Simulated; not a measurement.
## The stack of Ti2CO2 MXene under 1T-CrSSe, shifted by two thirds of the diagonal under a gate

Wanted: Fermi level and gate voltage of the stack of Ti2CO2 MXene under 1T-CrSSe, shifted by two thirds of the diagonal as it is charged.

Program: an electronic-structure code. Level of theory: plane-wave DFT, PBEsol-D3(BJ), built-in PAW. Results are calculated unless marked as measured.

### Step 1. Set-up

The cell holds 8 atoms: 2 O, 2 Ti, 1 C, 1 Se, 1 Cr and 1 S. Cell: a = 3.113 Å, b = 3.113 Å, c = 52.592 Å, α = 90.0°, β = 90.0°, γ = 120.0°. Regions: layer 1: Ti2CO2 MXene, 5 atoms (2 O, 2 Ti and 1 C); layer 2: 1T-CrSSe, 3 atoms (1 Se, 1 Cr and 1 S). Vacuum lies along c.

### Step 2. Relaxing the slab

The starting cell is a guess, so the in-plane lattice and the atoms are relaxed first, with the slab cut off from its images along the normal.

input.yaml

```yaml
crystal:
  lattice:
    - [3.11262, 0.0, 0.0]
    - [-1.55631, 2.6956079923, 0.0]
    - [0.0, 0.0, 52.5915215743]
  atoms:
    - { symbol: O, position: [0.3333333333, 0.6666666667, 0.3974024591] }
    - { symbol: Ti, position: [0.6666666667, 0.3333333333, 0.4182852549], spin: 1.0 }
    - { symbol: C, position: [0.0, 0.0, 0.4415451277] }
    - { symbol: Ti, position: [0.3333333333, 0.6666666667, 0.4648050007], spin: 1.0 }
    - { symbol: O, position: [0.6666666667, 0.3333333333, 0.4856877965] }
    - { symbol: Se, position: [0.3333333333, 0.6666666667, 0.5427312117] }
    - { symbol: Cr, position: [0.6666666667, 0.3333333333, 0.5748348972], spin: 3.0 }
    - { symbol: S, position: [0.0, 0.0, 0.6025975409] }
  periodic: [true, true, false]
magnetization:
  spin_polarized: true
kpoints:
  mp_grid: { grid: [12, 12, 1] }
hamiltonian:
  xc: pbesol
  dispersion: d3bj
scf:
  occupations: { method: fermi_dirac, width: 0.05 }
  convergence: { dr2_threshold: 1.0e-09 }
relax:
  f_tol: 0.004
  max_steps: 90
  cell: {}
output:
  write_potential: true
  write_density: true
  volumetric_format: npy
```

Run with:

```sh
$ dft run input.yaml --threads 4 --pin off --max-ram 12288MiB --backend cpu --events-out ev --progress --plain --runs-dir out
```

Numbers of over 12 decimals in the logs are rounded to 6 here.

The program printed:

```text
Warning: relax.cell: scf.convergence.dr2_threshold = 1e-9 eV is looser than the 1.85062080666e-10 eV advised for a relaxation that steers and ends on the stress (1e-10 eV for each atom of the cell: 8, times the square of relax.cell.stress_2d_tol = 0.05 N/m over 20.8 Å (the atoms' height at the walk's start and 5 Å past either face), 2.405e-2 GPa, over a crystal's default 0.05). What an SCF threshold leaves in a stress goes as its square root, and in the free energy as the threshold itself, and one threshold admits the most on a small cell: [figures from the program's tests cut] Set scf.convergence.dr2_threshold to 1.85062080666e-10 eV or tighter. [rest of the remark cut]
Engine: dft, aarch64-unknown-linux-gnu
Pseudopotentials: kind: paw
Pseudopotential: O, paw, valence charge 6, recommended cutoff 420 eV (normal), O.paw
Pseudopotential: Ti, paw, valence charge 12, recommended cutoff 420 eV (normal), Ti.paw
Pseudopotential: C, paw, valence charge 4, recommended cutoff 420 eV (normal), C.paw
Pseudopotential: Se, paw, valence charge 16, recommended cutoff 420 eV (normal), Se.paw
Pseudopotential: Cr, paw, valence charge 14, recommended cutoff 420 eV (normal), Cr.paw
Pseudopotential: S, paw, valence charge 6, recommended cutoff 420 eV (normal), S.paw
Functional definition: PBEsol
  exchange = pbesol_x
  correlation = pbesol_c
Crystal: 8 atoms, lattice volume = 441.264 Å³
Basis set: ecut = 420 eV, 8587 PW (Γ), exchange–correlation on 48×48×720 points (8 copies of the dense FFT grid, shifted against one another)
Bands: 49, of which v1, the nominal top of the filled ones, is band 38 counted from 1 (37 counted from 0)
Symmetry: 6 space group operations
Space group: P3m1 (ITA 156), of the structure as read, at distance tolerance 7.6e-5 Å
Magnetic group: BNS 156.49 (UNI 1279), of the structure as read, at distance tolerance 7.6e-5 Å
k-points: 19 of 144 (time reversal used)
Non-local potential: O, projectors of the file, l = 0: 2, l = 1: 2, l = 2: 1
Non-local potential: Ti, projectors of the file, l = 0: 3, l = 1: 2, l = 2: 3, l = 3: 1
Non-local potential: C, projectors of the file, l = 0: 2, l = 1: 2, l = 2: 1
Non-local potential: Se, projectors of the file, l = 0: 2, l = 1: 2, l = 2: 3, l = 3: 1
Non-local potential: Cr, projectors of the file, l = 0: 3, l = 1: 2, l = 2: 3, l = 3: 1
Non-local potential: S, projectors of the file, l = 0: 2, l = 1: 2, l = 2: 2
PAW form: soft (Blöchl's): semilocal exchange-correlation on the pseudo side does not see the compensation charge
PAW frozen core: O, regenerated for the run's functional, and the local potential with it (the file was generated under x = pbe(κ = 0.804, μ = 0.219515), c = pbe(β = 0.066725))
PAW frozen core: Ti, regenerated for the run's functional, and the local potential with it (the file was generated under x = pbe(κ = 0.804, μ = 0.219515), c = pbe(β = 0.066725))
PAW frozen core: C, regenerated for the run's functional, and the local potential with it (the file was generated under x = pbe(κ = 0.804, μ = 0.219515), c = pbe(β = 0.066725))
PAW frozen core: Se, regenerated for the run's functional, and the local potential with it (the file was generated under x = pbe(κ = 0.804, μ = 0.219515), c = pbe(β = 0.066725))
PAW frozen core: Cr, regenerated for the run's functional, and the local potential with it (the file was generated under x = pbe(κ = 0.804, μ = 0.219515), c = pbe(β = 0.066725))
PAW frozen core: S, regenerated for the run's functional, and the local potential with it (the file was generated under x = pbe(κ = 0.804, μ = 0.219515), c = pbe(β = 0.066725))
PAW one-centre angular grid: O, 110 points (default); XC on 64 Gauss nodes
PAW one-centre angular grid: Ti, 590 points (default); XC on 64 Gauss nodes
PAW one-centre angular grid: C, 110 points (default); XC on 64 Gauss nodes
PAW one-centre angular grid: Se, 590 points (default); XC on 64 Gauss nodes
PAW one-centre angular grid: Cr, 590 points (default); XC on 64 Gauss nodes
PAW one-centre angular grid: S, 110 points (default); XC on 64 Gauss nodes
Initial density: superposition of atomic densities (neutral atoms: chi_scale 0, normalization atom)
Starting moments: Σ|m| = 5 μB on 3 of 8 sites
Initial wavefunctions: pseudopotential atomic-orbital guess
Functional: x = pbesol(κ = 0.804, μ = 0.123457), c = pbesol(β = 0.046)
SCF iter   1: F=—  HF=-15990.516339 eV  |F-HF|=—  |Δ(HF+E_count)|=         —  Δρ=5.59e-2 (↑5.59e-2 ↓3.53e-2)  dr2=1.61e2  dr2_m=1.23e0  M=2.246 μB ∫|m|=3.266 μB  β_m=0.30  ethr=3.10e-3  ⟨swp⟩=14.7  Hψ=11558  notcnv=0
Mixer restart at iter 1: flushing history
preconditioner: auto → LDOS  [metal: Δε(μ)=0.016 eV  Ē_g=9.426 eV  σ=0.050 eV  W_gap=0.08  n_scr=34 (ndim 8)  ℏωp=11.5 eV  f_vac=0.729  D(μ)=2.50/eV (n_scr^D=16)]
spin=Collinear: LDOS preconditioning applied to the charge; magnetization (m = ρ↑ − ρ↓) channel mixes plain (no charge-response kernel on spin).
SCF iter   2: F=—  HF=-15983.706515 eV  |F-HF|=—  |Δ(HF+E_count)|=    6.81e0  Δρ=2.46e-2 (↑2.46e-2 ↓1.65e-2)  dr2=6.00e1  dr2_m=3.77e-1  M=2.270 μB ∫|m|=3.310 μB  β_m=0.42  ethr=3.10e-3  ⟨swp⟩=4.7  Hψ=5026  notcnv=0  defer=73
SCF iter   3: F=—  HF=-15981.809811 eV  |F-HF|=—  |Δ(HF+E_count)|=    1.90e0  Δρ=8.22e-3 (↑8.19e-3 ↓8.22e-3)  dr2=4.00e-1  dr2_m=1.43e-1  M=1.962 μB ∫|m|=2.961 μB  β_m=0.50  ethr=3.10e-3  ⟨swp⟩=4.5  Hψ=4722  notcnv=0  defer=94
SCF iter   4: F=—  HF=-15982.011269 eV  |F-HF|=—  |Δ(HF+E_count)|=   2.01e-1  Δρ=4.29e-3 (↑4.29e-3 ↓3.59e-3)  dr2=1.15e-1  dr2_m=4.34e-2  M=1.920 μB ∫|m|=2.744 μB  β_m=0.57  ethr=5.26e-4  ⟨swp⟩=3.2  Hψ=3983  notcnv=0  defer=101
SCF iter   5: F=—  HF=-15982.107343 eV  |F-HF|=—  |Δ(HF+E_count)|=         —  Δρ=4.75e-3 (↑4.75e-3 ↓4.28e-3)  dr2=6.92e-2  dr2_m=7.39e-2  M=1.666 μB ∫|m|=2.251 μB  β_m=0.57  ethr=1.51e-4  ⟨swp⟩=3.0  Hψ=3787  notcnv=0  defer=101
SCF iter   6: F=—  HF=-15982.095288 eV  |F-HF|=—  |Δ(HF+E_count)|=   1.21e-2  Δρ=1.78e-3 (↑1.74e-3 ↓1.78e-3)  dr2=3.53e-2  dr2_m=1.14e-2  M=1.671 μB ∫|m|=2.161 μB  β_m=0.73  ethr=9.10e-5  ⟨swp⟩=2.8  Hψ=3027  notcnv=0  defer=92
SCF iter   7: F=—  HF=-15982.096858 eV  |F-HF|=—  |Δ(HF+E_count)|=   1.57e-3  Δρ=1.76e-3 (↑1.76e-3 ↓1.39e-3)  dr2=5.47e-3  dr2_m=9.78e-3  M=1.577 μB ∫|m|=1.993 μB  β_m=0.78  ethr=4.64e-5  ⟨swp⟩=2.3  Hψ=2886  notcnv=0  defer=92
SCF iter   8: F=—  HF=-15982.232258 eV  |F-HF|=—  |Δ(HF+E_count)|=         —  Δρ=1.35e-2 (↑1.35e-2 ↓1.15e-2)  dr2=4.07e-2  dr2_m=6.30e-1  M=0.693 μB ∫|m|=1.106 μB  β_m=0.78  ethr=7.20e-6  ⟨swp⟩=3.0  Hψ=3884  notcnv=0  defer=92
Mixer restart at iter 8: flushing history
[...]
Basis set: ecut = 420 eV, 7723 PW (Γ), exchange–correlation on 40×40×720 points (8 copies of the dense FFT grid, shifted against one another)
iter 1 solved again at ethr=7.72e-8 eV; its pass at ethr=3.10e-3 eV (dr2=5.87e-5 eV) is discarded
SCF iter   1: F=—  HF=-15983.377942 eV  |F-HF|=—  |Δ(HF+E_count)|=         —  Δρ=1.68e-6 (↑1.68e-6 ↓1.68e-6)  dr2=1.25e-8  dr2_m=4.17e-13  M=0.000 μB ∫|m|=0.000 μB  β_m=0.65  ethr=7.72e-8  ⟨swp⟩=7.1  Hψ=20742  notcnv=0
eigensolver tolerance schedule: the retry pair's looser diagonalisation over-reported the residual by 4680.70 of it (diagonalisation noise at 0.13 of the residual, at the tolerance the schedule requests for it); recorded, not acted on — ethr = c·dr2/N_el stays at c = 1.0e-1
preconditioner: auto → LDOS  [metal: Δε(μ)=0.041 eV  Ē_g=8.454 eV  σ=0.050 eV  W_gap=0.20  n_scr=30 (ndim 8)  ℏωp=11.9 eV  f_vac=0.744  D(μ)=1.62/eV (n_scr^D=14)]
spin=Collinear: LDOS preconditioning applied to the charge; magnetization (m = ρ↑ − ρ↓) channel mixes plain (no charge-response kernel on spin).
SCF iter   2: F=—  HF=-15983.377995 eV  |F-HF|=—  |Δ(HF+E_count)|=   5.35e-5  Δρ=7.61e-7 (↑7.61e-7 ↓7.56e-7)  dr2=9.13e-9  dr2_m=2.64e-13  M=0.000 μB ∫|m|=0.000 μB  β_m=0.43  ethr=1.65e-11  ⟨swp⟩=6.1  Hψ=7126  notcnv=0
SCF iter   3: F=—  HF=-15983.377995 eV  |F-HF|=—  |Δ(HF+E_count)|=  4.07e-10  Δρ=4.97e-7 (↑4.97e-7 ↓4.97e-7)  dr2=1.33e-9  dr2_m=1.73e-13  M=0.000 μB ∫|m|=0.000 μB  β_m=0.57  ethr=1.20e-11  ⟨swp⟩=2.7  Hψ=3174  notcnv=0
SCF iter   4: F=—  HF=-15983.377995 eV  |F-HF|=—  |Δ(HF+E_count)|=  7.64e-10  Δρ=1.96e-7 (↑1.96e-7 ↓1.95e-7)  dr2=1.04e-9  dr2_m=2.21e-14  M=0.000 μB ∫|m|=0.000 μB  β_m=0.53  ethr=1.75e-12  ⟨swp⟩=3.4  Hψ=4288  notcnv=0
SCF iter   5: F=-15983.377995 eV  HF=-15983.377995 eV  |F-HF|=2.26e-10  |Δ(HF+E_count)|=  3.35e-10  Δρ=9.46e-8 (↑9.46e-8 ↓9.32e-8)  dr2=3.29e-10  dr2_m=1.02e-14  M=0.000 μB ∫|m|=0.000 μB  ethr=1.32e-12  ⟨swp⟩=14.6  Hψ=12848  notcnv=0
the starting moments were not kept: the SCF closed with an absolute magnetisation of 2.6e-7 μB, where they sum to 5 μB in size (3 sites). That is at most 0.1 of that sum. Measured as dr2_m measures the in/out step, that magnetisation stands 2.7e-14 eV from none, at or under the dr2_threshold of 1.0e-9 eV: it is no larger than a step whose dr2_m would equal this threshold.
SCF 12 converged in 5 iterations: F = -15983.377995 eV  dr2 = 3.29e-10
relax step  12: F+E_penalty+E_count = -15983.37799527 eV  Δ(F+E_penalty+E_count) = +2.268e-4 eV  max|allowed force component| = 1.653e-3 eV/Å  Δτ_max = 0.0000 Å  P = -0.003 N/m  Ω = 407.755 Å³  fix = [c, alpha, beta]  reactions: c -0.000 N/m  stress off target by 3.27e-3 N/m on what of the cell is left free  SCF on the basis re-selected at this cell (its energy is not comparable with the rows above)  (5 SCF iters)
basis re-selected at this cell: Δ(F+E_penalty+E_count) = +2.268e-4 eV, ΔP = -0.004 N/m vs the last step (what re-selecting the basis moved, of the pressure what is left beyond the Pulay correction that the steps carried, after the strain that the cell walked since its last selection, with what the two solves' SCF thresholds leave and, on support functions, any second-order correction that the steps lacked; it is no measure of the basis error at this ecutwfc). The dense FFT grid was sized anew with the basis: this SCF ran on 20×20×360 points, the steps before it on 24×24×360, so part of this shift can come from that change (see relax.cell in the input reference). [rest of the remark cut]
WARN: The output density's exchange-correlation potential varies sharply where the density is thin. Do not read a vacuum level from v_tot or v_xc, or from such a field of the output density. On a cell that repeats whose density bears no net charge and no dipole along the vacuum's axis use v_es (v_loc + v_h of the components); under efield.dipole_correction with no amplitude use v_es + v_field, which holds any externa [...]
SCF converged after 5 iterations
Magnetization: 0.0000 μB (38.0000 up, 38.0000 down)
Absolute magnetization: 0.0000 μB (∫|ρ↑−ρ↓|, with the PAW one-centre terms)
Spin contamination: 0.0000 ħ² per cell (⟨S²⟩ above its minimum at these occupations)
Per-site moments (μB) at R_I (Å): [(1.8380585944190793e-9, 0.804909), (2.3310586237058565e-9, 0.804909), (-6.487059456450587e-9, 0.886192), (-3.4082523577023105e-9, 0.808795), (1.3645512725328949e-8, 0.808795), (-2.275426951754999e-8, 0.993626), (1.3646284959951994e-7, 0.927315), (-2.3992306887104748e-8, 0.927315)]
Free energy (F): -15983.377995 eV
Harris-Foulkes:  -15983.377995 eV  (|F-HF|=2.26e-10)
Internal energy: -15983.364360 eV  (E = F + TS)
E sigma→0 (E₀):  -15983.371178 eV
Entropy (-TS):   -0.013635 eV (-1.704 meV/atom)
Fermi energy:    -5.462224 eV
--- Per-component energies (eV) ---
  E_band       = -2214.059417
  E_kinetic    = 1559.954292
  E_local      = -630192.697739  (includes V_loc(G=0)·N_el)
  E_nonlocal   = -348.494833
  E_hartree    = 314033.705333
  E_xc         = -730.878199
  E_vxc        = -860.321618  (∫ρ·V_xc dr)
  E_paw        = -6060.674557  (= ΣΔE_a)
  E_vpaw       = -439.917604  (= ΣTr[D̂ρ^β])
  E_aug_tail   = 0.004927  (compensation charges beyond the density's cutoff)
  E_ewald      = 305756.170603
  E_disp       = -2.055030  (pairwise vdW)
  E_core_change = 1.600844  (= ΣΔE_core)
  E_smearing   = -0.013635  (= −TS)
  E_closure    = -0.000000  (closes the sum)
  Σ components = -15983.377995   (vs F -15983.377995, Δ=0.00e0)
--- Forces (eV/Å), atoms counted from 1 ---
  atom   1  O      0.00000000     0.00000000     0.00014516
  atom   2  Ti    -0.00000000     0.00000000    -0.00033757
  atom   3  C     -0.00000000     0.00000000     0.00068871
  atom   4  Ti     0.00000000    -0.00000000    -0.00165299
  atom   5  O      0.00000000    -0.00000000     0.00120857
  atom   6  Se    -0.00000000     0.00000000     0.00013604
  atom   7  Cr     0.00000000    -0.00000000    -0.00021089
  atom   8  S      0.00000000     0.00000000     0.00002547
  max |Σ_I F_I| component: 2.51e-6 eV/Å
--- 2D stress c σ (N/m, compression-positive) ---
       -0.003274       0.000000      -0.000000
       -0.000000      -0.003274      -0.000000
       -0.000000      -0.000000      -0.000000
  P = ½ c Tr σ = -0.0033 N/m
--- Band table (eV; the first three rows and the last of 38) ---
  k-point 0 ↑: bands = [... 34 lower, -6.1455, -6.1455, -5.7180, -5.7180, -5.0196, -5.0196, -4.1245, -4.1245, ... 7 higher]
  k-point 1 ↑: bands = [... 34 lower, -6.4182, -6.2711, -6.2417, -6.1939, -4.8345, -4.5621, -4.2685, -4.1997, ... 7 higher]
  k-point 2 ↑: bands = [... 34 lower, -6.7751, -6.6884, -6.4981, -6.3262, -5.0028, -4.7630, -4.2887, -3.9509, ... 7 higher]
  k-point 18 ↓: bands = [... 34 lower, -8.8079, -8.6723, -8.5187, -5.3775, -5.1026, -4.9049, -4.4403, -4.0446, ... 7 higher]
  the weakly bound empty levels are not read free of the cell's end (no_gap_told)
--- Relaxed structure (10 steps of the walk, 9 accepted, 2 SCFs on fresh bases) ---
  F+E_penalty+E_count = -15983.37799527 eV   max|allowed force component| = 1.653e-3 eV/Å   (the final SCF, on the basis selected at the relaxed cell)
  cell:  # Å, volume = 407.7550 Å³
    - [2.992102, 0, 0]
    - [-1.496051, 2.591237, 0]
    - [0, 0, 52.5915215743]
  atoms:
    - { symbol: O, position: [0.333333, 0.666667, 0.402574] }
    - { symbol: Ti, position: [0.666667, 0.333333, 0.419827] }
    - { symbol: C, position: [9.018665275888668e-18, 0, 0.444430] }
    - { symbol: Ti, position: [0.333333, 0.666667, 0.468714] }
    - { symbol: O, position: [0.666667, 0.333333, 0.486350] }
    - { symbol: Se, position: [0.333333, 0.666667, 0.538267] }
    - { symbol: Cr, position: [0.666667, 0.333333, 0.570187] }
    - { symbol: S, position: [-1.581065260249959e-17, 0, 0.597540] }
```

Elapsed: 6.7 min, on 4 threads of Arm Neoverse V1, shared host; peak memory 1.3 GiB.

Relaxation path:

| step | energy less that of the first step (eV) | largest force component (eV/Å) | volume (Å³) |
| --- | --- | --- | --- |
| 1 | 0.0000 | 3.4499 | 441.26 |
| 2 | -1.0638 | 1.0464 | 408.64 |
| 3 | -1.1524 | 0.6554 | 408.40 |
| 4 | -1.1735 | 0.0654 | 408.77 |
| 5 | -1.1752 | 0.0594 | 408.42 |
| 6 | -1.1765 | 0.0254 | 408.29 |
| 7 | -1.1765 | 0.0640 | 408.26 |
| 8 | -1.1766 | 0.0027 | 408.20 |
| 9* | -1.1668 | 0.0031 | 408.20 |
| 10 | -1.1671 | 0.0114 | 407.76 |
| 11 | -1.1671 | 0.0017 | 407.75 |
| 12* | -1.1668 | 0.0017 | 407.75 |

Relaxation steps marked * repeat the geometry before them on a plane-wave basis chosen anew for their cell, so energy and pressure can jump there. Relaxation step 7 was tried and not accepted.

Forces are held to the 6 operations that the run works with; a distortion that breaks them can't arise in this run.

| cell as run | before | after | change |
| --- | --- | --- | --- |
| a (Å) | 3.113 | 2.992 | -3.9 % |
| b (Å) | 3.113 | 2.992 | -3.9 % |

The atoms that moved most (Å, along periodic axes as changes of fractional coordinates times the final cell, across vacuum about the mean position):

| atom | dx | dy | dz | length |
| --- | --- | --- | --- | --- |
| O1 | 0.000 | 0.000 | 0.272 | 0.272 |
| S8 | 0.000 | 0.000 | -0.266 | 0.266 |
| Cr7 | 0.000 | 0.000 | -0.244 | 0.244 |
| Se6 | 0.000 | 0.000 | -0.235 | 0.235 |
| Ti4 | 0.000 | 0.000 | 0.206 | 0.206 |
| C3 | 0.000 | 0.000 | 0.152 | 0.152 |
| Ti2 | 0.000 | 0.000 | 0.081 | 0.081 |
| O5 | 0.000 | 0.000 | 0.035 | 0.035 |

Final coordinates:

```cif
data_structure
_symmetry_space_group_name_H-M 'P 1'
_symmetry_Int_Tables_number 1
_cell_length_a 2.9921
_cell_length_b 2.9921
_cell_length_c 52.5915
_cell_angle_alpha 90.000
_cell_angle_beta 90.000
_cell_angle_gamma 120.000
_cell_volume 407.75
loop_
_atom_site_label
_atom_site_type_symbol
_atom_site_fract_x
_atom_site_fract_y
_atom_site_fract_z
_atom_site_occupancy
O1 O 0.33333 0.66667 0.40257 1
Ti2 Ti 0.66667 0.33333 0.41983 1
C3 C 0.00000 0.00000 0.44443 1
Ti4 Ti 0.33333 0.66667 0.46871 1
O5 O 0.66667 0.33333 0.48635 1
Se6 Se 0.33333 0.66667 0.53827 1
Cr7 Cr 0.66667 0.33333 0.57019 1
S8 S 0.00000 0.00000 0.59754 1
```

Numbers from this step:

| Item | Value |
| --- | --- |
| energy at zero smearing | -15983.3712 eV |

The lattice constant a goes from 3.113 to 2.992 Å.

(Continued in part 2 of 3.)

[Logs are printed without paths, hosts, clocks, repeated set-up lines and the standing remarks that a program may print on its own settings, such as how far it seeks lower states.]

[Hosts, paths, dates, database ids (printed as entryN), source tags and the programs' standing remarks are cut or masked in the printed files.]

[Maps of the electrostatic potential energy from the program leave out the sawtooth potential of an applied field or a dipole correction, so their vacuum need not be flat; planar profiles and work functions include it.]
